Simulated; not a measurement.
System: (SrO)1(MgS)3 [001] superlattice, started as rocksalt type, space group P4/mmm.

```cif
data_structure
_symmetry_space_group_name_H-M 'P 1'
_symmetry_Int_Tables_number 1
_cell_length_a 3.6565
_cell_length_b 3.6565
_cell_length_c 10.8311
_cell_angle_alpha 90.000
_cell_angle_beta 90.000
_cell_angle_gamma 90.000
_cell_volume 144.81
loop_
_atom_site_label
_atom_site_type_symbol
_atom_site_fract_x
_atom_site_fract_y
_atom_site_fract_z
_atom_site_occupancy
Mg1 Mg 0.50000 0.50000 0.24724 1
Mg2 Mg 0.00000 0.00000 0.50000 1
Mg3 Mg 0.50000 0.50000 0.75276 1
O4 O 0.50000 0.50000 0.00000 1
S5 S 0.00000 0.00000 0.26226 1
S6 S 0.50000 0.50000 0.50000 1
S7 S 0.00000 0.00000 0.73774 1
Sr8 Sr 0.00000 0.00000 0.00000 1
```

Method: DFT PBE, scalar-relativistic, plane waves, PAW. Settings: cutoff 420 eV, 8×8×2 k-mesh, fixed occupations. With the field response the log warns that the k mesh is coarse for the force constants too, so the frequencies may not be converged. The starting cell was built on a prototype and not taken from a measurement, so the phase need not exist.

Give the high-frequency dielectric tensor at this level of theory.

With one main axis (tetragonal system), two principal values must be equal and the third, along that axis, is free. The principal values of the high-frequency dielectric tensor are 5.05, 5.05 and 5.12.

High-frequency dielectric tensor:

```
5.05 0.00 0.00
0.00 5.05 0.00
0.00 0.00 5.12
```

The run (DFPT phonons and Raman tensors, PBE, SrMg3S3O, 8 atoms, k-mesh 8×8×2, cutoff 420 eV) took 6.5 min on 4 threads of Arm Neoverse V1, shared host.

[Logs are printed without paths, hosts, clocks, repeated set-up lines and the standing remarks that a program may print on its own settings, such as how far it seeks lower states.]

[Hosts, paths, dates, database ids (printed as entryN), source tags and the programs' standing remarks are cut or masked in the printed files.]
